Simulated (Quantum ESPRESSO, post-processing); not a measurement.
# GaP/InP(110) interfaces, stepped through the in-plane cubic lattice constant, part 9 of 11

What law, if any, do the results for GaP/InP(110) interfaces follow against the in-plane cubic lattice constant?

Quantum ESPRESSO 7.5; plane-wave DFT, LDA, GBRV ultrasoft pseudopotentials.

So far. Step 13 (Relaxing cell and ions, 5.445 Å):  The last row is no step: it is a fresh SCF in the final cell with a new plane-wave basis, -2 meV from the row before. Step 17 (Variable-cell relaxation, 5.818 Å):  The last row is no step: it is a fresh SCF in the final cell with a new plane-wave basis, -2 meV from the row before.

## (19) Relaxing cell and ions, 5.818 Å

System of this step: InP, held at a = 5.818 Å in the (110) plane. It takes space group Imm2 (No. 44, orthorhombic). The conventional cell has a = 4.114 Å, b = 4.161 Å, c = 5.818 Å, α = 90.00°, β = 90.00°, γ = 90.00°. In has 4 P at 2.52 to 2.54 Å nearest. Nearest to P lie 4 In at 2.52 to 2.54 Å. Farther neighbours are not listed.

The input, m6.relax.in:

```
&control
  prefix = 'm6.relax'
  outdir = './out'
  pseudo_dir = './pseudo'
  nstep = 70
  forc_conv_thr = 0.0004
  calculation = 'vc-relax'
/
&system
  ibrav = 0
  nat = 4
  ntyp = 2
  ecutwfc = 48
  ecutrho = 240
  occupations = 'smearing'
  smearing = 'fd'
  degauss = 0.002
/
&electrons
  conv_thr = 1e-09
  mixing_beta = 0.4
  electron_maxstep = 120
/
&ions
/
&cell
  cell_dofree = 'z'
  press_conv_thr = 0.4
/
ATOMIC_SPECIES
  In  114.8180  in_lda_v1.4.uspp.F.UPF
  P   30.9738  p_lda_v1.5.uspp.F.UPF
CELL_PARAMETERS angstrom
  5.81800000000000 0.00000000000000 0.00000000000000
  0.00000000000000 4.11394725294333 0.00000000000000
  0.00000000000000 0.00000000000000 4.16125764635218
ATOMIC_POSITIONS crystal
  In  0.000000000000 0.000000000000 0.000000000000
  P   0.250000000000 0.500000000000 0.000000000000
  In  0.500000000000 0.500000000000 0.500000000000
  P   0.750000000000 0.000000000000 0.500000000000
K_POINTS automatic
  3 4 4 0 0 0
```

Started as:

```sh
> OMP_NUM_THREADS=1 mpirun -n 4 pw.x -nk 2 -in m6.relax.in > m6.relax.out
```

Log:

```text
[banner, memory and clock lines left out]
Program PWSCF v.7.5 starts
[...]
Message from routine setup:
[...]
number of electrons       =        36.00
     number of Kohn-Sham states=           22
     kinetic-energy cutoff     =      48.0000  Ry
     charge density cutoff     =     240.0000  Ry
[...]
number of k points=    18  Fermi-Dirac smearing, width (Ry)=  0.0020
[...]
Dense  grid:    42203 G-vectors     FFT dimensions: (  60,  40,  40)
[...]
Starting wfcs are   26 randomized atomic wfcs
[...]
estimated scf accuracy    <       5.08690546 Ry
[...]
estimated scf accuracy    <       0.07347526 Ry
[...]
estimated scf accuracy    <       0.01640059 Ry
[...]
estimated scf accuracy    <       0.00182850 Ry
[...]
estimated scf accuracy    <       0.00082189 Ry
[...]
estimated scf accuracy    <       0.00036629 Ry
[...]
estimated scf accuracy    <       0.00005130 Ry
[...]
estimated scf accuracy    <       0.00000246 Ry
[...]
estimated scf accuracy    <       0.00000021 Ry
[...]
estimated scf accuracy    <       0.00000010 Ry
[...]
estimated scf accuracy    <       0.00000001 Ry
[...]
estimated scf accuracy    <          2.5E-09 Ry
[...]
the Fermi energy is     7.1557 ev
!    total energy              =    -297.40792332 Ry
     estimated scf accuracy    <          1.0E-10 Ry
     smearing contrib. (-TS)   =      -0.00000028 Ry
     internal energy E=F+TS    =    -297.40792303 Ry
[...]
one-electron contribution =    -110.69915496 Ry
     hartree contribution      =      79.67587414 Ry
     xc contribution           =     -86.30849569 Ry
     ewald contribution        =    -180.07614652 Ry
     convergence has been achieved in  13 iterations
[...]
Total force =     0.007160     Total SCF correction =     0.000003
[...]
estimated scf accuracy    <       0.00000675 Ry
[...]
estimated scf accuracy    <       0.00000076 Ry
[...]
estimated scf accuracy    <       0.00000009 Ry
[...]
estimated scf accuracy    <       0.00000002 Ry
[...]
the Fermi energy is     7.1944 ev
!    total energy              =    -297.40809141 Ry
     estimated scf accuracy    <          6.1E-10 Ry
     smearing contrib. (-TS)   =      -0.00000023 Ry
     internal energy E=F+TS    =    -297.40809117 Ry
[...]
one-electron contribution =    -110.46460245 Ry
     hartree contribution      =      79.59574447 Ry
     xc contribution           =     -86.31417687 Ry
     ewald contribution        =    -180.22505631 Ry
     convergence has been achieved in   5 iterations
[...]
Total force =     0.003309     Total SCF correction =     0.000065
[...]
estimated scf accuracy    <       0.00000718 Ry
[...]
estimated scf accuracy    <       0.00000077 Ry
[...]
estimated scf accuracy    <       0.00000009 Ry
[...]
estimated scf accuracy    <       0.00000002 Ry
[...]
estimated scf accuracy    <          5.8E-10 Ry
[...]
estimated scf accuracy    <          1.1E-10 Ry
[...]
the Fermi energy is     7.2371 ev
!    total energy              =    -297.40818674 Ry
     estimated scf accuracy    <          2.9E-12 Ry
     smearing contrib. (-TS)   =      -0.00000018 Ry
     internal energy E=F+TS    =    -297.40818655 Ry
[...]
one-electron contribution =    -110.20861236 Ry
     hartree contribution      =      79.50877355 Ry
     xc contribution           =     -86.32055073 Ry
     ewald contribution        =    -180.38779701 Ry
     convergence has been achieved in   7 iterations
[...]
Total force =     0.000155     Total SCF correction =     0.000007
[...]
estimated scf accuracy    <       0.00000464 Ry
[...]
estimated scf accuracy    <       0.00000048 Ry
[...]
estimated scf accuracy    <       0.00000006 Ry
[...]
estimated scf accuracy    <       0.00000001 Ry
[...]
estimated scf accuracy    <          4.1E-10 Ry
[...]
estimated scf accuracy    <          7.5E-11 Ry
[...]
the Fermi energy is     7.2739 ev
!    total energy              =    -297.40821533 Ry
     estimated scf accuracy    <          2.2E-12 Ry
     smearing contrib. (-TS)   =      -0.00000015 Ry
     internal energy E=F+TS    =    -297.40821518 Ry
[...]
one-electron contribution =    -109.98645575 Ry
     hartree contribution      =      79.43353790 Ry
     xc contribution           =     -86.32617728 Ry
     ewald contribution        =    -180.52912004 Ry
     convergence has been achieved in   7 iterations
[...]
Total force =     0.002239     Total SCF correction =     0.000006
[...]
estimated scf accuracy    <       0.00000022 Ry
[...]
estimated scf accuracy    <       0.00000002 Ry
[...]
estimated scf accuracy    <          4.1E-09 Ry
[...]
estimated scf accuracy    <          4.3E-10 Ry
[...]
estimated scf accuracy    <          2.1E-11 Ry
[...]
the Fermi energy is     7.2821 ev
!    total energy              =    -297.40822009 Ry
     estimated scf accuracy    <          1.8E-12 Ry
     smearing contrib. (-TS)   =      -0.00000014 Ry
     internal energy E=F+TS    =    -297.40821996 Ry
[...]
one-electron contribution =    -109.93449622 Ry
     hartree contribution      =      79.41600201 Ry
     xc contribution           =     -86.32750926 Ry
     ewald contribution        =    -180.56221649 Ry
     convergence has been achieved in   6 iterations
[...]
Total force =     0.001931     Total SCF correction =     0.000001
[...]
estimated scf accuracy    <       0.00000036 Ry
[...]
estimated scf accuracy    <       0.00000006 Ry
[...]
estimated scf accuracy    <          8.9E-09 Ry
[...]
estimated scf accuracy    <          7.3E-10 Ry
[...]
estimated scf accuracy    <          2.9E-11 Ry
[...]
the Fermi energy is     7.2908 ev
!    total energy              =    -297.40822557 Ry
     estimated scf accuracy    <          4.2E-12 Ry
     smearing contrib. (-TS)   =      -0.00000013 Ry
     internal energy E=F+TS    =    -297.40822545 Ry
[...]
one-electron contribution =    -109.87738218 Ry
     hartree contribution      =      79.39674521 Ry
     xc contribution           =     -86.32897793 Ry
     ewald contribution        =    -180.59861055 Ry
     convergence has been achieved in   6 iterations
[...]
Total force =     0.000909     Total SCF correction =     0.000006
[...]
estimated scf accuracy    <       0.00000015 Ry
[...]
estimated scf accuracy    <       0.00000003 Ry
[...]
estimated scf accuracy    <          3.7E-09 Ry
[...]
estimated scf accuracy    <          3.8E-10 Ry
[...]
the Fermi energy is     7.2950 ev
!    total energy              =    -297.40822867 Ry
     estimated scf accuracy    <          9.5E-12 Ry
     smearing contrib. (-TS)   =      -0.00000012 Ry
     internal energy E=F+TS    =    -297.40822855 Ry
[...]
one-electron contribution =    -109.85006660 Ry
     hartree contribution      =      79.38753599 Ry
     xc contribution           =     -86.32968377 Ry
     ewald contribution        =    -180.61601418 Ry
     convergence has been achieved in   5 iterations
[...]
Total force =     0.000033     Total SCF correction =     0.000006
[...]
number of electrons       =        36.00
     number of Kohn-Sham states=           22
     kinetic-energy cutoff     =      48.0000  Ry
     charge density cutoff     =     240.0000  Ry
[...]
number of k points=    18  Fermi-Dirac smearing, width (Ry)=  0.0020
[...]
Dense  grid:    41791 G-vectors     FFT dimensions: (  60,  40,  40)
[...]
Starting wfcs are   26 randomized atomic wfcs
[...]
estimated scf accuracy    <       5.45940010 Ry
[...]
estimated scf accuracy    <       0.08571231 Ry
[...]
estimated scf accuracy    <       0.01769216 Ry
[...]
estimated scf accuracy    <       0.00246255 Ry
[...]
estimated scf accuracy    <       0.00190308 Ry
[...]
estimated scf accuracy    <       0.00101702 Ry
[...]
estimated scf accuracy    <       0.00005207 Ry
[...]
estimated scf accuracy    <       0.00001926 Ry
[...]
estimated scf accuracy    <       0.00000227 Ry
[...]
estimated scf accuracy    <       0.00000045 Ry
[...]
estimated scf accuracy    <       0.00000049 Ry
[...]
estimated scf accuracy    <          9.1E-10 Ry
[...]
estimated scf accuracy    <       0.00000001 Ry
[...]
estimated scf accuracy    <          4.2E-09 Ry
[...]
estimated scf accuracy    <          1.0E-10 Ry
[...]
estimated scf accuracy    <          6.3E-11 Ry
[...]
estimated scf accuracy    <          1.1E-11 Ry
[...]
the Fermi energy is     7.2950 ev
!    total energy              =    -297.40813697 Ry
     estimated scf accuracy    <          3.9E-13 Ry
     smearing contrib. (-TS)   =      -0.00000012 Ry
     internal energy E=F+TS    =    -297.40813685 Ry
[...]
one-electron contribution =    -109.84990354 Ry
     hartree contribution      =      79.38743980 Ry
     xc contribution           =     -86.32965892 Ry
     ewald contribution        =    -180.61601419 Ry
     convergence has been achieved in  18 iterations
[...]
Total force =     0.000031     Total SCF correction =     0.000000
[...]
```

Wall time 69 s (4 MPI ranks of Arm Neoverse V1, shared host); peak memory 0.38 GiB.

Step by step:

```tsv
step	energy less that of the first step (eV)	largest force (eV/Å)	volume (Å³)
1	0.0000	0.0921	99.60
2	-0.0023	0.0426	99.36
3	-0.0036	0.0020	99.09
4	-0.0040	0.0288	98.86
5	-0.0040	0.0248	98.80
6	-0.0041	0.0117	98.74
7	-0.0042	0.0004	98.71
8	-0.0029	0.0004	98.71
```

```tsv
cell as run	before	after	change
a (Å)	5.818	5.818	+0.0 %
b (Å)	4.114	4.114	+0.0 %
c (Å)	4.161	4.124	-0.9 %
volume (Å³/atom)	24.90	24.68	-0.9 %
```

Final coordinates:

```xyz
4
Lattice="5.8180 0.0000 0.0000 0.0000 4.1139 0.0000 0.0000 0.0000 4.1243" Properties=species:S:1:pos:R:3 pbc="T T T"
In   -0.0013    0.0000    0.0000
P     1.4558    2.0570    0.0000
In    2.9077    2.0570    2.0621
P     4.3648    0.0000    2.0621
```

 The last row is no step: it is a fresh SCF in the final cell with a new plane-wave basis, +1 meV from the row before.

Numbers from this step:

```
free energy  : -4046.4438 eV
Fermi energy : 7.295 eV
```

## (20) Self-consistent run, 5.818 Å

The input, m6.bulk.in:

```
&control
  prefix = 'm6.bulk'
  outdir = './out'
  pseudo_dir = './pseudo'
  calculation = 'scf'
  tprnfor = .true.
/
&system
  ibrav = 0
  nat = 4
  ntyp = 2
  ecutwfc = 40
  ecutrho = 200
  occupations = 'smearing'
  smearing = 'fd'
  degauss = 0.002
  nbnd = 22
/
&electrons
  conv_thr = 1e-09
  mixing_beta = 0.4
  electron_maxstep = 120
/
ATOMIC_SPECIES
  In  114.8180  in_lda_v1.4.uspp.F.UPF
  P   30.9738  p_lda_v1.5.uspp.F.UPF
CELL_PARAMETERS angstrom
  5.81800000000000 0.00000000000000 0.00000000000000
  0.00000000000000 4.11394725300000 0.00000000000000
  0.00000000000000 0.00000000000000 4.12428009100000
ATOMIC_POSITIONS crystal
  In  -0.000225899400 0.000000000000 0.000000000000
  P   0.250225891400 0.500000000000 0.000000000000
  In  0.499774114600 0.500000000000 0.500000000000
  P   0.750225893300 0.000000000000 0.500000000000
K_POINTS automatic
  6 8 8 0 0 0
```

Started as:

```sh
> OMP_NUM_THREADS=1 mpirun -n 4 pw.x -nk 4 -in m6.bulk.in > m6.bulk.out
```

Log:

```text
[banner, memory and clock lines left out]
Program PWSCF v.7.5 starts
[...]
Message from routine setup:
[...]
number of electrons       =        36.00
     number of Kohn-Sham states=           22
     kinetic-energy cutoff     =      40.0000  Ry
     charge density cutoff     =     200.0000  Ry
[...]
number of k points=   100  Fermi-Dirac smearing, width (Ry)=  0.0020
[...]
Dense  grid:    31921 G-vectors     FFT dimensions: (  50,  36,  36)
[...]
Starting wfcs are   26 randomized atomic wfcs
[...]
estimated scf accuracy    <       5.09580584 Ry
[...]
estimated scf accuracy    <       0.07318414 Ry
[...]
estimated scf accuracy    <       0.01627886 Ry
[...]
estimated scf accuracy    <       0.00182448 Ry
[...]
estimated scf accuracy    <       0.00084691 Ry
[...]
estimated scf accuracy    <       0.00059582 Ry
[...]
estimated scf accuracy    <       0.00005851 Ry
[...]
estimated scf accuracy    <       0.00000380 Ry
[...]
estimated scf accuracy    <       0.00000074 Ry
[...]
estimated scf accuracy    <       0.00000031 Ry
[...]
estimated scf accuracy    <       0.00000006 Ry
[...]
the Fermi energy is     7.2850 ev
!    total energy              =    -297.40732357 Ry
     estimated scf accuracy    <          3.3E-10 Ry
     smearing contrib. (-TS)   =      -0.00000001 Ry
     internal energy E=F+TS    =    -297.40732355 Ry
[...]
one-electron contribution =    -109.83814641 Ry
     hartree contribution      =      79.37070156 Ry
     xc contribution           =     -86.32386451 Ry
     ewald contribution        =    -180.61601418 Ry
     convergence has been achieved in  12 iterations
[...]
Total force =     0.000045     Total SCF correction =     0.000004
[...]
```

Elapsed: 28 s, on 4 MPI ranks; peak memory 0.42 GiB; 1.9 min of CPU time.

Numbers from this step:

| Item | Value |
| --- | --- |
| free energy | -4046.4328 eV |
| Fermi energy | 7.285 eV |
| valence top, on the run's zero | 6.994 eV |
| conduction bottom, on the run's zero | 7.549 eV |
| gap by band count | 0.5549 eV |

## (21) SCF with pw.x, 5.818 Å

System of this step: GaP/InP(110) superlattice, 6 + 6 layers, a = 5.818 Å in the plane. The cell holds 24 atoms: 6 Ga, 12 P and 6 In. Cell: a = 5.818 Å, b = 4.114 Å, c = 23.499 Å, α = 90.0°, β = 90.0°, γ = 90.0°. The structure's axis is c.

The input, m6.scf.in:

```
&control
  prefix = 'm6.scf'
  outdir = './out'
  pseudo_dir = './pseudo'
  calculation = 'scf'
  tprnfor = .true.
/
&system
  ibrav = 0
  nat = 24
  ntyp = 3
  ecutwfc = 40
  ecutrho = 200
  occupations = 'smearing'
  smearing = 'fd'
  degauss = 0.002
/
&electrons
  conv_thr = 1e-08
  mixing_beta = 0.4
  electron_maxstep = 160
  mixing_mode = 'TF'
  mixing_ndim = 12
/
ATOMIC_SPECIES
  Ga  69.7230  ga_lda_v1.4.uspp.F.UPF
  P   30.9738  p_lda_v1.5.uspp.F.UPF
  In  114.8180  in_lda_v1.4.uspp.F.UPF
CELL_PARAMETERS angstrom
  5.81800000000000 0.00000000000000 0.00000000000000
  0.00000000000000 4.11394725300000 0.00000000000000
  0.00000000000000 0.00000000000000 23.49908624700000
ATOMIC_POSITIONS crystal
  Ga  0.004186761800 0.000000000000 0.000000000000
  P   0.245813148200 0.500000000000 0.000000000000
  Ga  0.504186783300 0.500000000000 0.078912614282
  P   0.745813306600 0.000000000000 0.078912614282
  Ga  0.004186761800 0.000000000000 0.157825228565
  P   0.245813148200 0.500000000000 0.157825228565
  Ga  0.504186783300 0.500000000000 0.236737842847
  P   0.745813306600 0.000000000000 0.236737842847
  Ga  0.004186761800 0.000000000000 0.315650457130
  P   0.245813148200 0.500000000000 0.315650457130
  Ga  0.504186783300 0.500000000000 0.394563071412
  P   0.745813306600 0.000000000000 0.394563071412
  In  -0.000225899400 0.000000000000 0.473475685695
  P   0.250225891400 0.500000000000 0.473475685695
  In  0.499774114600 0.500000000000 0.561229738079
  P   0.750225893300 0.000000000000 0.561229738079
  In  -0.000225899400 0.000000000000 0.648983790463
  P   0.250225891400 0.500000000000 0.648983790463
  In  0.499774114600 0.500000000000 0.736737842847
  P   0.750225893300 0.000000000000 0.736737842847
  In  -0.000225899400 0.000000000000 0.824491895232
  P   0.250225891400 0.500000000000 0.824491895232
  In  0.499774114600 0.500000000000 0.912245947616
  P   0.750225893300 0.000000000000 0.912245947616
K_POINTS automatic
  4 6 1 0 0 0
```

Started as:

```sh
> OMP_NUM_THREADS=1 mpirun -n 4 pw.x -nk 2 -in m6.scf.in > m6.scf.out
```

Log:

```text
[banner, memory and clock lines left out]
Program PWSCF v.7.5 starts
[...]
Message from routine setup:
[...]
number of electrons       =       252.00
     number of Kohn-Sham states=          151
     kinetic-energy cutoff     =      40.0000  Ry
     charge density cutoff     =     200.0000  Ry
[...]
number of k points=    12  Fermi-Dirac smearing, width (Ry)=  0.0020
[...]
Dense  grid:   181385 G-vectors     FFT dimensions: (  50,  36, 200)
[...]
Starting wfcs are  174 randomized atomic wfcs
[...]
negative rho (up, down):  5.271E-03 0.000E+00
[...]
estimated scf accuracy    <   10056.92625628 Ry
[...]
negative rho (up, down):  9.466E-02 0.000E+00
[...]
estimated scf accuracy    <    1911.14733413 Ry
[...]
negative rho (up, down):  2.085E-01 0.000E+00
[...]
estimated scf accuracy    <    3108.70008154 Ry
[...]
negative rho (up, down):  5.573E-01 0.000E+00
[...]
estimated scf accuracy    <    1055.39670944 Ry
[...]
negative rho (up, down):  1.644E-01 0.000E+00
[...]
estimated scf accuracy    <     174.77415792 Ry
[...]
negative rho (up, down):  7.880E-02 0.000E+00
[...]
estimated scf accuracy    <     362.59175931 Ry
[...]
negative rho (up, down):  5.399E-02 0.000E+00
[...]
estimated scf accuracy    <     276.66238883 Ry
[...]
negative rho (up, down):  4.454E-02 0.000E+00
[...]
estimated scf accuracy    <     393.58977433 Ry
[...]
negative rho (up, down):  2.568E-02 0.000E+00
[...]
estimated scf accuracy    <       9.14182764 Ry
[...]
negative rho (up, down):  5.792E-04 0.000E+00
[...]
estimated scf accuracy    <       3.74448474 Ry
[...]
estimated scf accuracy    <       1.01616815 Ry
[...]
estimated scf accuracy    <       0.41390562 Ry
[...]
estimated scf accuracy    <       0.10831068 Ry
[...]
estimated scf accuracy    <       0.03642317 Ry
[...]
estimated scf accuracy    <       0.01470270 Ry
[...]
estimated scf accuracy    <       0.00677298 Ry
[...]
estimated scf accuracy    <       0.00370159 Ry
[...]
estimated scf accuracy    <       0.00172921 Ry
[...]
estimated scf accuracy    <       0.00060478 Ry
[...]
estimated scf accuracy    <       0.00025428 Ry
[...]
estimated scf accuracy    <       0.00020433 Ry
[...]
estimated scf accuracy    <       0.00004689 Ry
[...]
estimated scf accuracy    <       0.00003131 Ry
[...]
estimated scf accuracy    <       0.00001468 Ry
[...]
estimated scf accuracy    <       0.00000629 Ry
[...]
estimated scf accuracy    <       0.00000249 Ry
[...]
estimated scf accuracy    <       0.00000130 Ry
[...]
estimated scf accuracy    <       0.00000032 Ry
[...]
estimated scf accuracy    <       0.00000010 Ry
[...]
estimated scf accuracy    <       0.00000004 Ry
[...]
the Fermi energy is     7.0587 ev
!    total energy              =   -3475.65125736 Ry
     estimated scf accuracy    <          8.8E-09 Ry
     smearing contrib. (-TS)   =      -0.00000476 Ry
     internal energy E=F+TS    =   -3475.65125259 Ry
[...]
one-electron contribution =   -3449.04612192 Ry
     hartree contribution      =    1840.76777427 Ry
     xc contribution           =    -580.47963807 Ry
     ewald contribution        =   -1286.89326687 Ry
     convergence has been achieved in  31 iterations
[...]
Total force =     0.099758     Total SCF correction =     0.000284
[...]
```

It took 15 min on 4 MPI ranks; peak memory 1.6 GiB; 58 min of CPU time.

Numbers from this step:

| Quantity | Value |
| --- | --- |
| free energy | -47288.6444 eV |
| Fermi energy | 7.059 eV |

## (22) The line-up

Read from the output:

| Quantity | Value |
| --- | --- |
| mean potential in the stack, first crystal | 2.908 eV |
| valence top over the bulk's mean potential, first crystal | 4.053 eV |
| conduction bottom over the bulk's mean potential, first crystal | 4.226 eV |
| slope of the running mean in the stack, first crystal | -0.004311 eV/Å |
| period along the stack, first crystal | 3.709 Å |
| mean potential in the stack, second crystal | 2.211 eV |
| valence top over the bulk's mean potential, second crystal | 4.617 eV |
| conduction bottom over the bulk's mean potential, second crystal | 5.172 eV |
| slope of the running mean in the stack, second crystal | 0.003750 eV/Å |
| period along the stack, second crystal | 4.124 Å |

[end of part 9 of 11]

[Logs are printed without paths, hosts, clocks, repeated set-up lines and the standing remarks that a program may print on its own settings, such as how far it seeks lower states.]

[Hosts, paths, dates, database ids (printed as entryN), source tags and the programs' standing remarks are cut or masked in the printed files.]

[Maps of the electrostatic potential energy from the unnamed code leave out the sawtooth potential of an applied field or a dipole correction, so their vacuum need not be flat; planar profiles and work functions include it.]
